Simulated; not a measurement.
# k-point convergence of GW for GeS (puckered monolayer (GeS type))

Wanted: mesh convergence of the gap correction in GeS (puckered monolayer (GeS type)).

Method: G0W0 on LDA, plane waves, PAW.

## 1. The structure

The cell holds 4 atoms: 2 Ge and 2 S. Cell: a = 3.970 Å, b = 3.705 Å, c = 28.000 Å, α = 90.0°, β = 90.0°, γ = 90.0°. Vacuum lies along c.

The structure was relaxed with LDA. The runs that relaxed it are not among those shown. The default PAW set here is soft_2. Its files were made with PBE. The Coulomb interaction is cut off across the vacuum.

## 2. The 2×2×1 mesh

Now the one-shot GW correction: screening in the RPA, then the self-energy of the levels asked for.

File input.yaml:

```yaml
crystal:
  lattice:
    - [3.9697421728, 0.0, 0.0]
    - [0.0, 3.7053960299, 0.0]
    - [0.0, 0.0, 28.0]
  atoms:
    - { symbol: Ge, position: [0.0914255249, 0.0, 0.5428873897] }
    - { symbol: S, position: [0.5085744751, 0.5, 0.5407494263] }
    - { symbol: Ge, position: [0.5914255249, 0.5, 0.4571126103] }
    - { symbol: S, position: [0.0085744751, 0.0, 0.4592505737] }
  periodic: [true, true, false]
kpoints:
  mp_grid: { grid: [2, 2, 1] }
hamiltonian:
  xc: lda
scf:
  occupations: { method: fixed }
gw:
  n_empty_bands: 501
  ecut_chi: 66.0
  qp_bands: [v2, c2]
  qp_kpoints: band_edges
  screening: { model: contour_deformation }
```

On the command line:

```
$ dft run input.yaml --threads 3 --pin off --max-ram 92160MiB --backend cuda --events-out ev --progress --plain --runs-dir out --devices 1 --max-vram 13GiB  # rebuilt from the run's record
```

Numbers of over 12 decimals in the logs are rounded to 6 here.

Output:

```text
GPUs: using 1 of 1 available (devices: 1).
Engine: dft, x86_64-unknown-linux-gnu
Pseudopotentials: kind: paw
Pseudopotential: Ge, paw, valence charge 14, recommended cutoff 420 eV (normal), Ge.paw
Pseudopotential: S, paw, valence charge 6, recommended cutoff 420 eV (normal), S.paw
Functional definition: SPW92
  exchange = slater_x
  correlation = pw_c
concurrent solve slots: 2 of 3 are kept, ahead of what memory takes: no pass of the eigensolver takes more rounds on 2
device memory: the entry about to start is reckoned to put 1.9 GiB on a device that reports 45.2 GiB free (of which the cap on the GPU budget leaves the run 13.0 GiB)
GPU FFT provider: cuFFT
GPU libraries: cuBLAS 13.8.2, cuFFT 12.4.0, cuSOLVER 12.3.4
Crystal: 4 atoms, lattice volume = 411.865 Å³
Basis set: ecut = 420 eV, 8021 PW (Γ)
Bands: 24, of which v1, the nominal top of the filled ones, is band 20 counted from 1 (19 counted from 0)
Symmetry: 4 space group operations
Space group: Pmn21 (ITA 31), of the structure as read, at distance tolerance 7.4e-5 Å
k-points: 4
Non-local potential: Ge, projectors of the file, l = 0: 2, l = 1: 2, l = 2: 3, l = 3: 1
Non-local potential: S, projectors of the file, l = 0: 2, l = 1: 2, l = 2: 2
PAW form: soft (Blöchl's): semilocal exchange-correlation on the pseudo side does not see the compensation charge
PAW frozen core: Ge, regenerated for the run's functional, and the local potential with it (the file was generated under x = pbe(κ = 0.804, μ = 0.219515), c = pbe(β = 0.066725))
PAW frozen core: S, regenerated for the run's functional, and the local potential with it (the file was generated under x = pbe(κ = 0.804, μ = 0.219515), c = pbe(β = 0.066725))
PAW one-centre angular grid: Ge, 590 points (default); XC on 64 Gauss nodes
PAW one-centre angular grid: S, 110 points (default); XC on 64 Gauss nodes
Initial density: superposition of atomic densities (neutral atoms: chi_scale 0, normalization atom), corrected by the library's trained network
Initial wavefunctions: pseudopotential atomic-orbital guess
GPU buffer pool allocated for 129600 grid points (all kernels)
GPU transforms: local potential and band sums: pruned to the plane-wave sphere, on 27×25×192
Functional: x = slater, c = lda
SCF iter   1: F=—  HF=-10170.587920 eV  |F-HF|=—  |Δ(HF+E_count)|=         —  Δρ=3.59e-3  dr2=1.81e-1  ethr=1.77e-3  ⟨swp⟩=7.2  Hψ=457  notcnv=0  defer=7
preconditioner: auto → Resta (q_TF=auto, 1.850 Å⁻¹)  ε∞=1.9  [insulator: Δε(μ)=1.960 eV  Ē_g=8.793 eV  n_scr=48 (ndim 8)  ℏωp=8.2 eV  f_vac=0.764  ε∞_Penn≈1.9  vacuum switching on, ρ_ref=5.6e-3 e/Å³]
SCF iter   2: F=—  HF=-10170.538401 eV  |F-HF|=—  |Δ(HF+E_count)|=   4.95e-2  Δρ=1.27e-3  dr2=6.02e-3  ethr=4.53e-4  ⟨swp⟩=3.5  Hψ=191  notcnv=0  defer=8
SCF iter   3: F=—  HF=-10170.537389 eV  |F-HF|=—  |Δ(HF+E_count)|=   1.01e-3  Δρ=6.02e-4  dr2=1.37e-3  ethr=1.50e-5  ⟨swp⟩=3.8  Hψ=250  notcnv=0  defer=8
SCF iter   4: F=—  HF=-10170.537553 eV  |F-HF|=—  |Δ(HF+E_count)|=   1.64e-4  Δρ=2.96e-4  dr2=3.27e-4  ethr=3.44e-6  ⟨swp⟩=3.0  Hψ=185  notcnv=0  defer=8
SCF iter   5: F=—  HF=-10170.537525 eV  |F-HF|=—  |Δ(HF+E_count)|=   2.80e-5  Δρ=7.05e-5  dr2=2.33e-5  ethr=8.16e-7  ⟨swp⟩=2.2  Hψ=180  notcnv=0  defer=8
SCF iter   6: F=—  HF=-10170.537536 eV  |F-HF|=—  |Δ(HF+E_count)|=   1.14e-5  Δρ=2.18e-5  dr2=2.26e-6  ethr=5.82e-8  ⟨swp⟩=3.0  Hψ=161  notcnv=0  defer=8
SCF iter   7: F=—  HF=-10170.537541 eV  |F-HF|=—  |Δ(HF+E_count)|=   4.24e-6  Δρ=7.31e-6  dr2=3.23e-7  ethr=5.65e-9  ⟨swp⟩=3.5  Hψ=206  notcnv=0  defer=8
SCF iter   8: F=-10170.537541 eV  HF=-10170.537541 eV  |F-HF|=7.27e-9  |Δ(HF+E_count)|=   1.13e-7  Δρ=1.99e-6  dr2=1.99e-8  ethr=2.50e-10  ⟨swp⟩=11.8  Hψ=452  notcnv=0
SCF 1 converged in 8 iterations: F = -10170.537541 eV  dr2 = 1.99e-8
[...]
concurrent solve slots: 2 of 3 are kept, ahead of what memory takes: no pass of the eigensolver takes more rounds on 2
device memory: the entry about to start is reckoned to put 2.4 GiB on a device that reports 45.1 GiB free (of which the cap on the GPU budget leaves the run 13.0 GiB)
NSCF: frozen V_eff on 4 k-points
[...]
concurrent solve slots: 2 of 3 are kept, ahead of what memory takes: no pass of the eigensolver takes more rounds on 2
device memory: the entry about to start is reckoned to put 4.0 GiB on a device that reports 45.1 GiB free (of which the cap on the GPU budget leaves the run 13.0 GiB)
NSCF: frozen V_eff on 4 k-points
G₀W₀ screening: q 1/4
[... further progress lines ...]
SCF converged after 8 iterations
Free energy (F): -10170.537541 eV
Harris-Foulkes:  -10170.537541 eV  (|F-HF|=7.27e-9)
Internal energy: -10170.537541 eV  (E = F + TS)
E sigma→0 (E₀):  -10170.537541 eV
Fermi energy:    -5.120085 eV
--- Per-component energies (eV) ---
  E_band       = -797.572807
  E_kinetic    = 435.633098
  E_local      = -59556.907269  (includes V_loc(G=0)·N_el)
  E_nonlocal   = 894.111188
  E_hartree    = 29180.560178
  E_xc         = -342.426911
  E_vxc        = -304.728247  (∫ρ·V_xc dr)
  E_paw        = -5010.439671  (= ΣΔE_a)
  E_vpaw       = -626.787204  (= ΣTr[D̂ρ^β])
  E_aug_tail   = 0.000589  (compensation charges beyond the density's cutoff)
  E_ewald      = 24224.808209
  E_core_change = 4.123048  (= ΣΔE_core)
  E_smearing   = -0.000000  (= −TS)
  E_closure    = 0.000000  (closes the sum)
  Σ components = -10170.537541   (vs F -10170.537541, Δ=0.00e0)
--- Band table (eV) ---
  k-point 0: bands = [... 16 lower, -8.4743, -6.9639, -6.8879, -5.2322, -3.2970, -1.9694 (-1.9694°), -0.8617, -0.5674]
  k-point 1: bands = [... 16 lower, -7.2009, -7.2009, -5.5679, -5.5679, -3.0451, -3.0451, -2.6416, -2.6416]
  k-point 2: bands = [... 16 lower, -7.0611, -7.0611, -5.1201, -5.1201, -2.8035, -2.8035, -2.2285, -2.2285]
  k-point 3: bands = [... 16 lower, -9.0014, -9.0014, -6.7419, -6.7419, -1.2018, -1.2018, 0.5972, 0.5972]
  ° read free of the cell's end (the report's vacuum.weakly_bound_levels)
--- G₀W₀: contour deformation, 6 samples at zero and on the imaginary axis and 1 off it, 4 q-points, 501 empty bands' worth ---
  eigenvalues of the whole cell's RPA ε∞ on this k-mesh (on a slab, of 1 + 4πα/V) = 1.1674, 3.9757, 4.0914; static W/v taken at q = 0 is 0.445559
  bands read: the sum over 521 bands ends inside a degenerate multiplet in 3 slots, whose members it reads at an even weight; the widest, k=1: bands 521 to 522 (counted from 1) at 1/2 each
  gw.qp_kpoints: band_edges: 4 of 4 stored k-points solved, in 1 pass; an edge of the gap read off the rows below is read off those points alone
    ik  band        ε_KS         Σx   Σc(E_QP)       V_xc       Z   E_QP_lin       E_QP  E_QP is
     0    19     -6.8879   -17.9920     2.6303   -15.2375  0.6983    -7.0126    -7.0121  root
     0    20     -5.2322   -17.2034     1.7606   -15.5131  0.7142    -5.1621    -5.1620  root
     0    21     -3.2970    -6.4641    -3.2535    -9.9292  0.7522    -3.0843    -3.0855  root
     0    22     -1.9694    -6.4499    -4.4479   -11.3515  0.7214    -1.5076    -1.5157  root
     1    19     -5.5679   -15.4834     1.3726   -14.1686  0.7126    -5.5101    -5.5100  root
     1    20     -5.5679   -15.4834     1.3726   -14.1686  0.7126    -5.5101    -5.5100  root
     1    21     -3.0451    -9.1136    -3.7812   -13.3802  0.7239    -2.5530    -2.5597  root
     1    22     -3.0451    -9.1136    -3.7812   -13.3802  0.7239    -2.5530    -2.5597  root
     2    19     -5.1201   -15.6553     1.1336   -14.6754  0.7159    -4.9669    -4.9664  root
     2    20     -5.1201   -15.6553     1.1336   -14.6754  0.7159    -4.9669    -4.9664  root
     2    21     -2.8035    -9.8809    -3.6886   -14.0497  0.7183    -2.3166    -2.3233  root
     2    22     -2.8035    -9.8809    -3.6886   -14.0497  0.7183    -2.3166    -2.3233  root
     3    19     -6.7419   -16.4849     2.1856   -14.2627  0.6852    -6.7785    -6.7784  root
     3    20     -6.7419   -16.4849     2.1856   -14.2627  0.6852    -6.7785    -6.7784  root
     3    21     -1.2018    -7.4518    -4.0571   -11.9360  0.7243    -0.7718    -0.7746  root
     3    22     -1.2018    -7.4518    -4.0571   -11.9360  0.7243    -0.7718    -0.7746  root
```

Elapsed: 13 s, on 1 × NVIDIA H100 80GB HBM3 (shared by 6 runs) with 3 threads of AMD EPYC 7R13 (Zen 3), shared host; peak memory 1.8 GiB; 21 s of CPU time.

Reading the cycles: dr2 is the Hartree energy of the density residual (eV), the measure of convergence; HF is the Harris–Foulkes estimate of the energy, which meets the free energy F at convergence.

This step gave:

| Quantity | Value |
| --- | --- |
| bands summed | 521 |
| plane waves in the screening matrix | 533 |
| q-points in the mesh | 4 |
| G0W0 gap on the mesh | 1.881 eV |
| k of the valence top | -0.5, 0, 0 |
| k of the conduction bottom | 0, 0, 0 |
| starting gap on the mesh | 1.823 eV |
| Z at the valence top | 0.7159 |
| Z at the conduction bottom | 0.7522 |
| least direct G0W0 gap on the computed points | 2.076 eV |

The gap on the mesh goes from 1.82 eV to 1.88 eV, a correction of +0.06 eV. Between the two edge states, bare exchange in place of the xc potential would open the gap by 4.45 eV, and correlation takes back 4.39 eV.

## 3. The 4×4×1 mesh

A second mesh at equal bands and cutoff isolates the sampling error.

input.yaml, as its differences from that of step 2:

```diff
@@ -12,3 +12,3 @@
 kpoints:
-  mp_grid: { grid: [2, 2, 1] }
+  mp_grid: { grid: [4, 4, 1] }
 hamiltonian:
```

Output:

```text
GPUs: using 1 of 1 available (devices: 1).
[...]
GPU FFT provider: cuFFT
GPU libraries: cuBLAS 13.8.2, cuFFT 12.4.0, cuSOLVER 12.3.4
Crystal: 4 atoms, lattice volume = 411.865 Å³
Basis set: ecut = 420 eV, 8021 PW (Γ)
Bands: 24, of which v1, the nominal top of the filled ones, is band 20 counted from 1 (19 counted from 0)
[... 1 set-up line as in the run before ...]
[...]
k-points: 9 of 16 (time reversal used)
[...]
GPU buffer pool allocated for 129600 grid points (all kernels)
[...]
SCF iter   1: F=—  HF=-10171.294518 eV  |F-HF|=—  |Δ(HF+E_count)|=         —  Δρ=2.98e-3  dr2=7.31e-2  ethr=1.77e-3  ⟨swp⟩=6.3  Hψ=1026  notcnv=0  defer=12
[...]
SCF iter   8: F=-10171.272695 eV  HF=-10171.272695 eV  |F-HF|=3.48e-9  |Δ(HF+E_count)|=   1.17e-7  Δρ=1.02e-6  dr2=5.13e-9  ethr=2.50e-10  ⟨swp⟩=11.1  Hψ=946  notcnv=0
SCF 1 converged in 8 iterations: F = -10171.272695 eV  dr2 = 5.13e-9
[...]
0    19     -6.9628   -17.8021     2.2755   -15.2712  0.7010    -7.2202    -7.2183  root
     0    20     -5.2862   -17.3291     1.5922   -15.5430  0.7163    -5.4811    -5.4800  root
     0    21     -3.3017    -6.2103    -3.1991    -9.9660  0.7534    -2.7355    -2.7451  root
     0    22     -2.0482    -6.7541    -3.9830   -11.3520  0.7425    -1.4205    -1.4333  root
     1    19     -5.7481   -16.3656     1.2042   -15.0064  0.7198    -5.9038    -5.9031  root
     1    20     -5.6145   -16.8324     1.5815   -15.0172  0.7137    -5.8500    -5.8483  root
     1    21     -2.9634    -6.1180    -3.4161   -10.1466  0.7505    -2.3386    -2.3510  root
     1    22     -2.5329    -8.8945    -3.6864   -13.3593  0.7353    -1.7344    -1.7546  root
[...]
6    19     -5.1878   -15.2519     0.5344   -14.6553  0.7289    -5.2500    -5.2499  root
     6    20     -5.1878   -15.2519     0.5344   -14.6553  0.7289    -5.2500    -5.2499  root
     6    21     -2.8270   -10.2064    -3.1513   -14.0715  0.7348    -2.0977    -2.1131  root
     6    22     -2.8270   -10.2064    -3.1513   -14.0715  0.7348    -2.0977    -2.1131  root
[key lines of the parts left out:]
SCF converged after 8 iterations
Free energy (F): -10171.272695 eV
Fermi energy:    -5.187775 eV
```

Elapsed: 41 s, on 1 × NVIDIA H100 80GB HBM3 (shared by 6 runs) with 3 threads; peak memory 2.2 GiB; 72 s of CPU time.

Numbers from this step:

```yaml
bands_summed: 521
plane_waves_in_the_screening_matrix: 533
q_points_in_the_mesh: 16
g0w0_gap_on_the_mesh: 2.505 eV
k_of_the_valence_top: -0.5, 0, 0
k_of_the_conduction_bottom: 0, 0, 0
starting_gap_on_the_mesh: 1.886 eV
z_at_the_valence_top: 0.7289
z_at_the_conduction_bottom: 0.7534
least_direct_g0w0_gap_on_the_computed_points: 2.735 eV
```

Against the run with 2×2×1 mesh, 501 empty bands, screening to 66 eV, the gap moves by +0.62 eV, while the start moved by +0.06 eV.

## 4. The 6×6×1 mesh

input.yaml, as its differences from that of step 3:

```diff
@@ -12,3 +12,3 @@
 kpoints:
-  mp_grid: { grid: [4, 4, 1] }
+  mp_grid: { grid: [6, 6, 1] }
 hamiltonian:
```

Output:

```text
GPUs: using 1 of 1 available (devices: 1).
[...]
GPU FFT provider: cuFFT
GPU libraries: cuBLAS 13.8.2, cuFFT 12.4.0, cuSOLVER 12.3.4
Crystal: 4 atoms, lattice volume = 411.865 Å³
Basis set: ecut = 420 eV, 8021 PW (Γ)
Bands: 24, of which v1, the nominal top of the filled ones, is band 20 counted from 1 (19 counted from 0)
[... 1 set-up line as in the run before ...]
[...]
k-points: 16 of 36 (time reversal used)
[...]
1    22     -1.7076    -8.9363    -4.0575   -13.7761  0.7189    -0.8992    -0.9253  root
[...]
12    19     -5.1927   -15.1189     0.4341   -14.6482  0.7290    -5.2293    -5.2293  root
    12    20     -5.1927   -15.1189     0.4341   -14.6482  0.7290    -5.2293    -5.2293  root
    12    21     -2.8320   -10.2944    -3.0851   -14.0746  0.7352    -2.1220    -2.1368  root
    12    22     -2.8320   -10.2944    -3.0851   -14.0746  0.7352    -2.1220    -2.1368  root
[key lines of the parts left out:]
SCF converged after 8 iterations
Free energy (F): -10171.227277 eV
Fermi energy:    -4.816026 eV
```

Wall time 83 s (1 × NVIDIA H100 80GB HBM3 (shared by 6 runs) with 3 threads); peak memory 3 GiB; 2.6 min of CPU time.

This step gave:

```
bands summed                                 : 521
plane waves in the screening matrix          : 533
G0W0 gap on the mesh                         : 2.081 eV
k of the valence top                         : 0.3333, 0, 0
k of the conduction bottom                   : 0, 0, 0
starting gap on the mesh                     : 1.510 eV
least direct G0W0 gap on the computed points : 2.409 eV
```

Against the run with 4×4×1 mesh, 501 empty bands, screening to 66 eV, the gap moves by −0.42 eV, while the start moved by −0.38 eV. A band edge is found at another k point on this mesh.

## 5. The 8×8×1 mesh

input.yaml, as its differences from that of step 4:

```diff
@@ -12,3 +12,3 @@
 kpoints:
-  mp_grid: { grid: [6, 6, 1] }
+  mp_grid: { grid: [8, 8, 1] }
 hamiltonian:
```

Output:

```text
GPUs: using 1 of 1 available (devices: 1).
[...]
GPU FFT provider: cuFFT
GPU libraries: cuBLAS 13.8.2, cuFFT 12.4.0, cuSOLVER 12.3.4
Crystal: 4 atoms, lattice volume = 411.865 Å³
Basis set: ecut = 420 eV, 8021 PW (Γ)
Bands: 24, of which v1, the nominal top of the filled ones, is band 20 counted from 1 (19 counted from 0)
[... 1 set-up line as in the run before ...]
[...]
k-points: 25 of 64 (time reversal used)
[...]
1    22     -1.5262    -7.3952    -4.1426   -12.1824  0.7274    -0.8634    -0.8816  root
[...]
20    19     -5.1920   -15.1089     0.4314   -14.6481  0.7264    -5.2215    -5.2215  root
    20    20     -5.1920   -15.1089     0.4314   -14.6481  0.7264    -5.2215    -5.2215  root
    20    21     -2.8319   -10.2885    -3.0996   -14.0736  0.7326    -2.1289    -2.1463  root
    20    22     -2.8319   -10.2885    -3.0996   -14.0736  0.7326    -2.1289    -2.1463  root
[key lines of the parts left out:]
SCF converged after 7 iterations
Free energy (F): -10171.221515 eV
Fermi energy:    -4.672822 eV
```

It took 2.8 min on 1 × NVIDIA H100 80GB HBM3 (shared by 6 runs) with 3 threads; peak memory 3.8 GiB.

This step gave:

```yaml
bands_summed: 521
plane_waves_in_the_screening_matrix: 533
g0w0_gap_on_the_mesh: 1.877 eV
k_of_the_valence_top: 0.375, 0, 0
k_of_the_conduction_bottom: 0, 0.375, 0
starting_gap_on_the_mesh: 1.207 eV
least_direct_g0w0_gap_on_the_computed_points: 2.043 eV
```

Against the run with 6×6×1 mesh, 501 empty bands, screening to 66 eV, the gap moves by −0.20 eV, while the start moved by −0.30 eV. A band edge is found at another k point on this mesh.

## 6. The meshes together

Times are wall times on 1 × NVIDIA H100 80GB HBM3 (shared by 6 runs) with 3 threads of AMD EPYC 7R13 (Zen 3), shared host, good to a factor of about two.

```
 mesh  points  irreducible  start (eV)  G0W0 (eV)  shift (eV)  mean of 1 + 4πα/V (set by the cell height)     time
2×2×1       4            4       1.823      1.881      +0.058                                        3.08     13 s
4×4×1      16            9       1.886      2.505      +0.619                                        2.72     41 s
6×6×1      36           16       1.510      2.081      +0.571                                        3.12     83 s
8×8×1      64           25       1.207      1.877      +0.671                                        3.33  2.8 min
```

## 7. Results

| Item | Value |
| --- | --- |
| 2×2×1 | 1.881 eV (shift +0.058) |
| 4×4×1 | 2.505 eV (shift +0.619) |
| 6×6×1 | 2.081 eV (shift +0.571) |
| 8×8×1 | 1.877 eV (shift +0.671) |
| settings | LDA start, 501 empty bands, 66 eV |

In words: The shift is +0.06 eV on 2×2×1 and +0.67 eV on 8×8×1. On 8×8×1 the edges lie at (0.375, 0.000, 0.000) and (0.000, 0.375, 0.000), on 6×6×1 at (0.333, 0.000, 0.000) and Γ, so these two shifts belong to different pairs of states. The mean of 1 + 4πα/V (set by the cell height) ranges from 2.72 to 3.33 and ends at 3.33. The starting gap changes too, by 0.68 eV, since the meshes hold different points and converge the density differently. From 4 to 64 points the time grows 13-fold. Bands and cutoff are modest here, so the values stand off the basis limit. The mesh in the plane is coarse for a sheet; gap and any exciton binding can still move on denser ones. The many-body steps are scalar-relativistic: spin-orbit coupling is not in them.

[Paths, hosts, dates, memory and timing lines, banners, echoed tables and standing remarks are left out of the program output.]

[Logs are printed without paths, hosts, clocks, repeated set-up lines and the standing remarks that a program may print on its own settings, such as how far it seeks lower states.]

[Runs of the session that timed out or met a known fault of the program may be left out.]

[Cells called generated may have been cut or substituted from an entry of the Crystallography Open Database or the Materials Project.]

[Hosts, paths, dates, database ids (printed as entryN), source tags and the programs' standing remarks are cut or masked in the printed files.]
